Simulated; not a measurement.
# What other settings do to the phonons of Cl-terminated C(111) slab, 1 bilayer

Which inputs matter for the phonons of Cl-terminated C(111) slab, 1 bilayer, and which break the run?

Main program and level: unnamed code; DFT LDA, scalar-relativistic, plane waves, PAW; PAW set soft_1.

### Step 1. The starting structure

The cell holds 4 atoms: 2 C and 2 Cl. Its edges and angles: a = 2.843 Å, b = 2.843 Å, c = 31.831 Å, α = 90.0°, β = 90.0°, γ = 120.0°. It derives from C. Vacuum lies along c.

### Step 2. Modes at Γ

The cell comes from relaxations at this level that are not shown. The zone centre comes first: it holds the modes that light can see, as far as symmetry allows. The response to a homogeneous field gives the Born charges and the dielectric tensor.

Input file input.yaml:

```yaml
crystal:
  lattice:
    - [2.8432488901, 3.2514e-06, 0.0]
    - [-1.4216272608, 2.4623241424, 0.0]
    - [0.0, 0.0, 31.8306043296]
  atoms:
    - { symbol: C, position: [0.0, 0.0, 0.2594929791] }
    - { symbol: C, position: [0.3333333333, 0.6666666667, 0.2750645751] }
    - { symbol: Cl, position: [0.0, 0.0, 0.2049493137] }
    - { symbol: Cl, position: [0.3333333333, 0.6666666667, 0.3296082405] }
  periodic: [true, true, false]
kpoints:
  mp_grid: { grid: [12, 12, 1] }
hamiltonian:
  xc: lda
  pseudopotentials: { kind: paw, paw: { folder: soft_1 }, xc_functional: pbe }
scf:
  occupations: { method: fixed }
output:
  eigenvalues: true
phonons:
  method: dfpt
  dielectric: true
```

Started as:

```console
> dft run input.yaml --threads 4 --pin off --max-ram 16384MiB --backend cpu --events-out ev --progress --plain --runs-dir out
```

Numbers of over 12 decimals in the logs are rounded to 6 here.

The program printed:

```text
Warning: phonons.dielectric: true without phonons.rigid_motions: the static dielectric tensor ε⁰ will be withheld (ε∞, Z* and the rows of modes are given); for a crystal or a slab, whose only rigid motions are the translations, set phonons.rigid_motions: translations
Warning: crystal.symmetry: narrowed to the stabiliser of the run's FFT grids — unitary ops 12 → 6. A phonons.method: dfpt run fills in the rows of the dynamical matrix that it does not solve by its symmetry operations, which is exact only for operations that map its FFT grids onto themselves: filled in by any other, the frequencies could depend on the order in which like atoms are typed, or, by more than the grids' own error, on where the crystal sits among the grids' points. Excluded: 6 operations. The run can therefore solve more perturbations, solve them on more k-points, or both, and cost more. [rest of the remark cut]
Engine: dft, aarch64-unknown-linux-gnu
Pseudopotentials: kind: paw
Pseudopotential: C, paw, valence charge 4, recommended cutoff 420 eV (normal), soft_1/C.paw
Pseudopotential: Cl, paw, valence charge 7, recommended cutoff 420 eV (normal), soft_1/Cl.paw
Functional definition: SPW92
  exchange = slater_x
  correlation = pw_c
Crystal: 4 atoms, lattice volume = 222.846 Å³
Basis set: ecut = 420 eV, 4379 PW (Γ), exchange–correlation on 40×40×432 points (8 copies of the dense FFT grid, shifted against one another)
Bands: 15, of which v1, the nominal top of the filled ones, is band 11 counted from 1 (10 counted from 0)
Symmetry: 12 space group operations
k-points: 43 of 144 (irreducible under 2 space group operations, time reversal used)
Non-local potential: C, projectors of the file, l = 0: 2, l = 1: 2, l = 2: 1
Non-local potential: Cl, projectors of the file, l = 0: 2, l = 1: 2, l = 2: 1
PAW form: soft (Blöchl's): semilocal exchange-correlation on the pseudo side does not see the compensation charge
PAW frozen core: C, regenerated for the run's functional, and the local potential with it (the file was generated under x = pbe(κ = 0.804, μ = 0.219515), c = pbe(β = 0.066725))
PAW frozen core: Cl, regenerated for the run's functional, and the local potential with it (the file was generated under x = pbe(κ = 0.804, μ = 0.219515), c = pbe(β = 0.066725))
PAW one-centre angular grid: C, 110 points (default); XC on 64 Gauss nodes
PAW one-centre angular grid: Cl, 110 points (default); XC on 64 Gauss nodes
Initial density: superposition of atomic densities (neutral atoms: chi_scale 0, normalization atom)
Initial wavefunctions: pseudopotential atomic-orbital guess
Functional: x = slater, c = lda
SCF iter   1: F=—  HF=-2571.981968 eV  |F-HF|=—  |Δ(HF+E_count)|=         —  Δρ=2.90e-2  dr2=1.33e0  ethr=3.10e-3  ⟨swp⟩=7.6  Hψ=4608  notcnv=0  defer=73
preconditioner: auto → Resta (q_TF=auto, 1.855 Å⁻¹)  ε∞=1.9  [insulator: Δε(μ)=1.569 eV  Ē_g=12.650 eV  n_scr=18 (ndim 8)  ℏωp=11.7 eV  f_vac=0.752  ε∞_Penn≈1.9  vacuum switching on, ρ_ref=1.2e-2 e/Å³]
SCF iter   2: F=—  HF=-2571.602885 eV  |F-HF|=—  |Δ(HF+E_count)|=   3.79e-1  Δρ=1.30e-2  dr2=2.53e-1  ethr=3.10e-3  ⟨swp⟩=4.1  Hψ=1749  notcnv=0  defer=74
SCF iter   3: F=—  HF=-2571.552684 eV  |F-HF|=—  |Δ(HF+E_count)|=   5.02e-2  Δρ=5.07e-3  dr2=1.71e-1  ethr=1.15e-3  ⟨swp⟩=4.0  Hψ=1536  notcnv=0  defer=86
SCF iter   4: F=—  HF=-2571.519121 eV  |F-HF|=—  |Δ(HF+E_count)|=   3.36e-2  Δρ=1.11e-3  dr2=1.77e-3  ethr=7.78e-4  ⟨swp⟩=3.2  Hψ=1291  notcnv=0  defer=83
SCF iter   5: F=—  HF=-2571.519942 eV  |F-HF|=—  |Δ(HF+E_count)|=   8.21e-4  Δρ=4.18e-4  dr2=3.04e-4  ethr=8.06e-6  ⟨swp⟩=3.2  Hψ=1715  notcnv=0  defer=86
SCF iter   6: F=—  HF=-2571.519879 eV  |F-HF|=—  |Δ(HF+E_count)|=   6.26e-5  Δρ=5.18e-5  dr2=9.39e-6  ethr=1.38e-6  ⟨swp⟩=2.5  Hψ=1292  notcnv=0  defer=86
SCF iter   7: F=—  HF=-2571.519878 eV  |F-HF|=—  |Δ(HF+E_count)|=   7.69e-7  Δρ=1.36e-5  dr2=3.97e-7  ethr=4.27e-8  ⟨swp⟩=3.1  Hψ=1359  notcnv=0  defer=85
SCF iter   8: F=—  HF=-2571.519950 eV  |F-HF|=—  |Δ(HF+E_count)|=   7.19e-5  Δρ=2.66e-6  dr2=1.80e-8  ethr=1.80e-9  ⟨swp⟩=3.5  Hψ=1510  notcnv=0  defer=80
SCF iter   9: F=—  HF=-2571.519950 eV  |F-HF|=—  |Δ(HF+E_count)|=   3.56e-9  Δρ=3.78e-7  dr2=4.00e-10  ethr=8.20e-11  ⟨swp⟩=3.0  Hψ=1288  notcnv=0  defer=80
SCF iter  10: F=-2571.519950 eV  HF=-2571.519950 eV  |F-HF|=2.18e-11  |Δ(HF+E_count)|=  6.50e-11  Δρ=7.39e-8  dr2=9.24e-12  ethr=1.00e-12  ⟨swp⟩=21.1  Hψ=7492  notcnv=0
SCF 1 converged in 10 iterations: F = -2571.519950 eV  dr2 = 9.24e-12
  greatest PAW one-centre occupation: 0.902 electrons in one spin orbital (limit 2), on the Cl atom at site 3 (counted from 0), in its partial waves of l = 0
DFPT response loops at Γ: preconditioner auto → none (the input reference at scf.mixing.eps_inf says where Resta's filter doesn't serve); β = 0.50; Broyden in place of MSR1
── the response to a field inside a basis, on 12×12×1 k-points: an SCF that follows is theirs, and a resumed run solves both again ──
Bands: 12, of which v1, the nominal top of the filled ones, is band 11 counted from 1 (10 counted from 0)
k-points: 42 of 144 (irreducible under 2 space group operations, time reversal used)
Initial density: handed on by an earlier stage of this run
Initial wavefunctions: pseudopotential atomic-orbital guess (no wavefunctions were taken with the density)
Eigensolver: Dense (42 Hₖ)
SCF iter   1: F=—  HF=-2571.516302 eV  |F-HF|=—  |Δ(HF+E_count)|=         —  Δρ=7.44e-5  dr2=2.51e-6  ethr=1.00e-1
preconditioner: auto → Resta (q_TF=auto, 1.855 Å⁻¹)  ε∞=2.1  [insulator: Δε(μ)=1.252 eV  Ē_g=11.296 eV  n_scr=18 (ndim 8)  ℏωp=11.7 eV  f_vac=0.760  ε∞_Penn≈2.1  vacuum switching on, ρ_ref=9.3e-3 e/Å³]
SCF iter   2: F=—  HF=-2571.516303 eV  |F-HF|=—  |Δ(HF+E_count)|=   7.22e-7  Δρ=3.72e-5  dr2=6.44e-7  ethr=1.14e-8
SCF iter   3: F=—  HF=-2571.516303 eV  |F-HF|=—  |Δ(HF+E_count)|=   3.91e-7  Δρ=8.25e-6  dr2=4.26e-7  ethr=2.93e-9
SCF iter   4: F=-2571.516303 eV  HF=-2571.516303 eV  |F-HF|=5.22e-10  |Δ(HF+E_count)|=   7.61e-8  Δρ=1.22e-6  dr2=2.59e-9  ethr=1.94e-9
SCF 1 converged in 4 iterations: F = -2571.516303 eV  dr2 = 2.59e-9
DFPT response loops at Γ: mixed as the last ones told, above
SCF converged after 10 iterations
Free energy (F): -2571.519950 eV
Harris-Foulkes:  -2571.519950 eV  (|F-HF|=2.18e-11)
Internal energy: -2571.519950 eV  (E = F + TS)
E sigma→0 (E₀):  -2571.519950 eV
Fermi energy:    -3.739400 eV
--- Per-component energies (eV) ---
  E_band       = -276.208595
  E_kinetic    = 478.523407
  E_local      = -38315.152434  (includes V_loc(G=0)·N_el)
  E_nonlocal   = 113.747124
  E_hartree    = 18908.740980
  E_xc         = -305.534771
  E_vxc        = -347.089817  (∫ρ·V_xc dr)
  E_paw        = -1433.801919  (= ΣΔE_a)
  E_vpaw       = -23.718873  (= ΣTr[D̂ρ^β])
  E_aug_tail   = 0.000249  (compensation charges beyond the density's cutoff)
  E_ewald      = 17981.450766
  E_core_change = 0.506649  (= ΣΔE_core)
  E_smearing   = -0.000000  (= −TS)
  E_closure    = -0.000000  (closes the sum)
  Σ components = -2571.519950   (vs F -2571.519950, Δ=0.00e0)
--- Band table (eV; the first three rows and the last of 43) ---
  k-point 0: bands = [... 7 lower, -5.0253, -5.0253, -3.7394, -3.7394, -2.5620, -1.6893 (-1.6893°), -1.0780, -0.1205]
  k-point 1: bands = [... 7 lower, -5.5266, -5.1002, -4.2787, -3.8532, -2.4007, -1.3063 (-1.3063°), -0.9588, -0.0739]
  k-point 2: bands = [... 7 lower, -6.6503, -5.5632, -5.3315, -4.1489, -2.0256, -1.2812 (-1.2812°), -0.6169, 0.7075]
  k-point 42: bands = [... 7 lower, -9.4490, -8.6192, -7.6956, -7.0167, -0.2310, -0.0760, 1.1447, 1.7752]
  ° read free of the cell's end (the report's vacuum.weakly_bound_levels)
--- Phonons (Γ-DFPT): 8 representative perturbations + reference, on 43 of 144 k-points (Σ response iterations 38) ---
  ASR residual: 1.352e-4 → 0.000e0 eV/Å²; symmetrization residual: 8.587e-5 eV/Å²
  The last average, over the group as it would stand without the narrowing to the FFT grids, took up to 5.461e-7 eV/Å² of the zone centre's force constants
  ASR residual per site (eV/Å²): 1.35e-4 1.35e-4 2.13e-5 2.03e-5
  Γ frequencies (cm⁻¹): 0.00 0.00 0.00 98.89 98.89 132.08 132.08 414.86 763.24 763.24 857.03 1060.93
  ε∞ (high-frequency dielectric tensor):
        1.807717     0.000000     0.000000
        0.000000     1.807717    -0.000000
        0.000000    -0.000000     1.171493
  α∞ (the layer's polarisability for a field applied outside it; Å, Gaussian; ε∞ is over the cell's 31.831 Å):
        2.045946     0.000000     0.000000
        0.000000     2.045946    -0.000000
        0.000000    -0.000000     0.434392
  ε⁰ (static dielectric tensor): not given — the deck does not say what the cell's rigid motions are, and on a molecule in a box or a wire the rigid rotations would enter the sum over the modes at Γ. For a crystal or a slab, whose only rigid motions are the translations, set phonons.rigid_motions: translations.
  Born effective charges Z* (e; rows j = field, columns β = displacement):
    site 0:
         0.15550    0.00000    0.00000
         0.00000    0.15550   -0.00000
         0.00000   -0.00000    0.18573
    site 1:
         0.15550    0.00000    0.00000
         0.00000    0.15550   -0.00000
         0.00000   -0.00000    0.18573
    site 2:
        -0.15550   -0.00000   -0.00000
        -0.00000   -0.15550    0.00000
        -0.00000    0.00000   -0.18573
    site 3:
        -0.15550   -0.00000   -0.00000
        -0.00000   -0.15550    0.00000
        -0.00000    0.00000   -0.18573
  Z* charge neutrality: 1.164e-3 e pre-enforcement
  solved inside a basis spanned on kpoints, on 12×12×1 k-points, its susceptibility summed on 16×16×1: ε∞ is read to err by 3.5e-3, Z* by 8.0e-3 e (field_mesh: kpoints solves on kpoints); Z* is corrected for what the basis lacks
  optical modes at Γ without the LO–TO term, one row a degenerate level:
      ω (cm⁻¹)  modes    IR ((D/Å)²/amu)
         98.89      2             0.0000
        132.08      2             0.2487
        414.86      1             0.0000
        763.24      2             0.0000
        857.03      1             0.1774
       1060.93      1             0.0000
```

Wall time 49 s (4 threads of Arm Neoverse V2, shared host); peak memory 0.93 GiB.

The column dr2 measures how far the density is from self-consistency, as an energy; F and HF (Harris–Foulkes) agree once it is small.

This step gave:

```yaml
gap_on_the_k_mesh: 1.177 eV
sum_rule_residual_before_enforcement: 1.35e-4 eV/Å²
miss_of_the_charge_sum_rule: 0.001164 e
estimated_error_of_the_dielectric_tensor: 0.003470
estimated_error_of_the_born_charges: 0.007971 e
point_group: -3m
area_per_atom: 1.75 Å²
highest_optical_mode_at_the_zone_centre_no_lo_to_term: 1061 cm⁻¹
lowest_optical_zone_centre_mode: 98.89 cm⁻¹
largest_born_charge_third_of_the_trace: 0.1656 e
```

Without the LO-TO term. Patterns of degenerate modes are one choice out of their space. Modes at Γ, with each element's share of the kinetic energy:

| mode | frequency (cm⁻¹) | symmetry | C % | Cl % |
| --- | --- | --- | --- | --- |
| 1 | 0.0 | acoustic | 25 | 75 |
| 2 | 0.0 | acoustic | 25 | 75 |
| 3 | 0.0 | acoustic | 25 | 75 |
| 4 | 98.9 | Eg | 1 | 99 |
| 5 | 98.9 | Eg | 1 | 99 |
| 6 | 132.1 | Eu | 75 | 25 |
| 7 | 132.1 | Eu | 75 | 25 |
| 8 | 414.9 | A1g | 2 | 98 |
| 9 | 763.2 | Eg | 99 | 1 |
| 10 | 763.2 | Eg | 99 | 1 |
| 11 | 857.0 | A2u | 75 | 25 |
| 12 | 1060.9 | A1g | 98 | 2 |

Displacements in mode 5 (98.9 cm⁻¹), the largest set to 1:
```
C1   0.00  0.15  0.00
C2   0.00 -0.15  0.00
Cl3  0.00  1.00  0.00
Cl4  0.00 -1.00  0.00
```

Displacements in mode 9 (763.2 cm⁻¹), the largest set to 1:
```
C1   0.02 -1.00  0.00
C2  -0.02  1.00  0.00
Cl3  0.00  0.05  0.00
Cl4  0.00 -0.05  0.00
```

Before it was imposed, the acoustic sum rule was missed by 1.4e-4 eV/Å² and the charge sum rule by 0.0012 e. Small misses are needed for a sound result but don't prove that mesh and cutoff are converged. The lowest optical mode is real, 98.9 cm⁻¹.

### Step 3. Response at finite wavevector

Stability and thermal properties need the whole zone. Linear response on a 6×6×1 q mesh gives force constants as far as a supercell of that size would, and the tensors from the zone-centre run are typed in so that the long-range dipole term is interpolated apart.

input.yaml, the sections that differ from step 2:

```yaml
phonons:
  method: dfpt
  qmesh: [6, 6, 1]
  temperatures: { t_max: 1000, t_step: 50 }
  qpath:
    path:
      - [0.0, 0.0, 0.0]
      - [0.5, 0.0, 0.0]
      - [0.33333333, 0.33333333, 0.0]
      - [0.0, 0.0, 0.0]
    npoints: 10
  isolated: true
  non_analytic_term:
    high_frequency_dielectric_tensor: [[1.8077, 0.0, 0.0], [0.0, 1.8077, 0.0], [0.0, 0.0, 1.1715]]
    born_effective_charges:
      - { species: C, tensor: [[0.1555, 0.0, 0.0], [0.0, 0.1555, 0.0], [0.0, 0.0, 0.1857]] }
      - { species: C, tensor: [[0.1555, 0.0, 0.0], [0.0, 0.1555, 0.0], [0.0, 0.0, 0.1857]] }
      - { species: Cl, tensor: [[-0.1555, 0.0, 0.0], [0.0, -0.1555, 0.0], [0.0, 0.0, -0.1857]] }
      - { species: Cl, tensor: [[-0.1555, 0.0, 0.0], [0.0, -0.1555, 0.0], [0.0, 0.0, -0.1857]] }
    source: "zone-centre run at this cell"
# crystal, kpoints, hamiltonian, scf, output: as in step 2
```

The program printed:

```text
Warning: phonons: the dynamical matrix that this run interpolates holds no multipole term above the dipole-dipole one, and a site of this crystal is no centre of inversion, so its interpolated transverse optical and acoustic branches and sound speeds can stay off near Gamma, and the density of states and the thermodynamics with them. What a run solves at a wave vector of phonons.qpoints, Gamma apart, where the deck admits one, is free of this, and under fd what a larger phonons.supercell samples
[...]
Crystal: 4 atoms, lattice volume = 222.846 Å³
Basis set: ecut = 420 eV, 4379 PW (Γ), exchange–correlation on 40×40×432 points (8 copies of the dense FFT grid, shifted against one another)
Bands: 15, of which v1, the nominal top of the filled ones, is band 11 counted from 1 (10 counted from 0)
Symmetry: 12 space group operations
k-points: 19 of 144 (irreducible under 6 space group operations, time reversal used)
[...]
SCF iter   1: F=—  HF=-2571.982062 eV  |F-HF|=—  |Δ(HF+E_count)|=         —  Δρ=2.90e-2  dr2=1.33e0  ethr=3.10e-3  ⟨swp⟩=7.4  Hψ=2023  notcnv=0  defer=33
[...]
SCF iter  11: F=-2571.519950 eV  HF=-2571.519950 eV  |F-HF|=1.82e-11  |Δ(HF+E_count)|=  1.09e-11  Δρ=1.48e-8  dr2=3.94e-13  ethr=1.00e-12  ⟨swp⟩=18.9  Hψ=2892  notcnv=0
SCF 1 converged in 11 iterations: F = -2571.519950 eV  dr2 = 3.94e-13
[...]
NSCF: frozen V_eff on 19 k-points
[...]
DFPT response loops at q = (0, 0, 0) (fractional): preconditioner auto → none (the input reference at scf.mixing.eps_inf says where Resta's filter doesn't serve); β = 0.50; Broyden in place of MSR1
[...]
SCF converged after 11 iterations
Free energy (F): -2571.519950 eV
[...]
Internal energy: -2571.519950 eV  (E = F + TS)
E sigma→0 (E₀):  -2571.519950 eV
Fermi energy:    -3.739396 eV
[...]
--- Band table (eV; the first three rows and the last of 19) ---
  k-point 0: bands = [... 7 lower, -5.0253, -5.0253, -3.7394, -3.7394, -2.5620, -1.6893 (-1.6893°), -1.0780, -0.1205]
  k-point 1: bands = [... 7 lower, -5.5266, -5.1002, -4.2787, -3.8532, -2.4007, -1.3063 (-1.3063°), -0.9588, -0.0739]
  k-point 2: bands = [... 7 lower, -6.6503, -5.5632, -5.3315, -4.1489, -2.0256, -1.2812 (-1.2812°), -0.6169, 0.7075]
  k-point 18: bands = [... 7 lower, -9.7507, -8.5335, -8.5335, -8.3240, 0.2044, 0.2044, 1.0232, 2.8218]
  ° read free of the cell's end (the report's vacuum.weakly_bound_levels)
--- Phonons (Γ-DFPT): 8 representative perturbations + reference (Σ response iterations 38) ---
  ASR residual: 2.369e-5 → 0.000e0 eV/Å²; symmetrization residual: 1.939e-6 eV/Å²
[...]
ASR residual per site (eV/Å²): 2.37e-5 2.24e-5 2.32e-6 3.57e-6
[...]
--- Phonons (arbitrary-q DFPT): 7 irreducible q on the 6×6×1 mesh ---
  q = [0.0000, 0.0000, 0.0000] (star 1, of the zone-centre solve; hermiticity 8.85e-8, symmetrization 2.65e-8, taken by the last average 2.02e-8): -0.00 -0.00 -0.00 98.89 98.89 132.08 132.08 414.86 763.24 763.24 857.03 1060.93
  q = [0.0000, 0.1667, 0.0000] (star 6, 12 solved perturbations in 1464 linear systems a pass and spin channel, the states on 144 of 144 k-point pairs; hermiticity 7.25e-8, symmetrization 2.85e-8, taken by the last average 6.02e-8): 62.79 114.81 133.21 205.17 221.61 241.96 296.44 401.97 724.82 772.87 841.76 998.09
[...]
q = [0.1667, 0.3333, 0.0000] (star 12, 12 solved perturbations on 144 of 144 k-point pairs: no pair is spared here; hermiticity 1.13e-7, symmetrization 0.00e0, taken by the last average 7.39e-8): 205.99 258.81 264.59 322.45 378.45 380.69 498.84 526.21 599.88 792.07 838.30 870.24
[...]
sum rule: each row above includes the acoustic sum rule's correction from the zone centre's row sums; it moved no ω² by more than (0.73 cm⁻¹)²
  mesh force constants: q→R imaginary residual 1.61e-18; ASR residual 2.369e-5 → 0.000e0 eV/Å²; symmetrization residual 2.842e-14 eV/Å²
  interpolated dispersion: 31 rows × 12 modes
  density of states and harmonic sums: on the 30×30×1 q-mesh, interpolated from the force constants of a 6×6×1 supercell (with the dipole–dipole term of supplied tensors)
  largest difference from the sums on the solved wave vectors: F 2.24e-2 eV, S 2.93e-5 and C_V 6.90e-6 eV/K
  zero-point energy: 0.349159 eV/cell   skipped modes (ω ≤ 0): 3   left out of the sums: 2.78e-4 of the cell's modes: C_V's classical limit lies that fraction below 3 k_B per atom; for a crystal, a wire or a layer, F and S can be off by more, and a phonons.interpolated_qmesh denser along its periods is the remedy for the sampling
```

Elapsed: 9 min, on 4 threads; peak memory 1.4 GiB.

Numbers from this step:

* sum-rule residual before enforcement: 2.37e-5 eV/Å²
* lowest frequency on the path: 0 cm⁻¹
* highest frequency on the path or at a solved wavevector: 1061 cm⁻¹
* mean frequency: 469.4 cm⁻¹
* lowest mode on the q mesh (acoustic modes at Γ apart): 62.79 cm⁻¹
* zero-point energy per atom: 87.29 meV
* heat capacity at 300 K: 16.56 J/(mol atoms K)
* vibrational entropy at 300 K: 14.57 J/(mol atoms K)

Frequencies (cm⁻¹) solved at each irreducible wavevector; negative means imaginary. Frequencies by wavevector, by row:

| q in reciprocal lattice units | star | mode 1 | mode 2 | mode 3 | mode 4 | mode 10 | mode 11 | mode 12 |
| --- | --- | --- | --- | --- | --- | --- | --- | --- |
| 0 0 0 | 1 | 0 | 0 | 0 | 98.9 | 763.2 | 857 | 1061 |
| 0 0.1667 0 | 6 | 62.8 | 114.8 | 133.2 | 205.2 | 772.9 | 841.8 | 998.1 |
| 0 0.3333 0 | 6 | 152.4 | 184.9 | 190.6 | 340.3 | 784.6 | 860 | 912.8 |
| 0 -0.5 0 | 3 | 207.7 | 212.1 | 212.6 | 320.1 | 819.4 | 854.3 | 874.5 |
| 0.1667 0.1667 0 | 6 | 124.5 | 199.9 | 208 | 304.7 | 766.6 | 846.1 | 930 |
| 0.1667 0.3333 0 | 12 | 206 | 258.8 | 264.6 | 322.4 | 792.1 | 838.3 | 870.2 |
| 0.3333 0.3333 0 | 2 | 266.7 | 266.7 | 339.3 | 342.9 | 781.3 | 834.5 | 834.5 |

Symmetry leaves 7 wavevectors to solve. The lowest mode among them, the acoustic zeros apart, lies at q = (0, 0.167, 0) and is real, 62.8 cm⁻¹.

[end of part 1 of 2]

[Logs are printed without paths, hosts, clocks, repeated set-up lines and the standing remarks that a program may print on its own settings, such as how far it seeks lower states.]

[Hosts, paths, dates, database ids (printed as entryN), source tags and the programs' standing remarks are cut or masked in the printed files.]
